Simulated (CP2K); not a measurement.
Consider 2-mercaptopyrimidine at its PBE geometry (Å).

```xyz
11

S     2.8534   -0.5159   -0.3591
C     1.1247   -0.2413   -0.1554
N     0.3538   -1.2796   -0.5378
C    -0.9678   -1.0967   -0.3962
C    -1.5158    0.0832    0.1099
C    -0.6120    1.0827    0.4731
N     0.7173    0.9420    0.3500
H     3.1927    0.7017    0.1191
H    -1.6030   -1.9318   -0.7017
H    -2.5899    0.2181    0.2179
H    -0.9535    2.0376    0.8803
```

Method: CP2K XAS_TDP, all-electron GAPW, PBEh(45%), aug-cc-pVDZ, TDA, GW2X-corrected core level, ZORA, spin–orbit coupling.

Q: Predict the bright core excitations at the S L₂,₃ edge.

Leading lines: S1 168.48 eV. The leading line of an atom is its first one with 35 % of the strongest within 2.5 eV of its lowest line over the strength cut. Core ionisation energies at this level: S1 171.22/171.34/172.40 eV; the 2p½ level lies 1.12 eV above the 2p3/2 pair.

The first six lines of each atom computed with a strength over 0.0003:

```tsv
atom	energy (eV)	states	strength, one atom	above the computed threshold
S1 (bonded to C and H)	167.11	1	0.0016	
	167.37	1	0.0013	
	168.04	1	0.0004	
	168.10	2	0.0004	
	168.20	1	0.0013	
	168.47	4	0.0004
```

Lines are vertical, at one geometry, with no vibrational structure. GW2X ionisation energies and lines can be off by 1 to 2 eV either way, and a good line position may hide errors that cancel. Rydberg lines, and the discretised continuum above threshold, depend on the basis and the box.

The run (CP2K, core-level spectrum, PBEh(45%), all-electron, C4H4N2S, 11 atoms, basis aug-cc-pVDZ) took 36 s on 2 threads of Arm Neoverse V1, shared host.

[Banner, clock and machine lines of the logs are left out without a mark of their own.]

[Logs are printed without paths, hosts, clocks, repeated set-up lines and the standing remarks that a program may print on its own settings, such as how far it seeks lower states.]

[Hosts, paths, dates, database ids (printed as entryN), source tags and the programs' standing remarks are cut or masked in the printed files.]
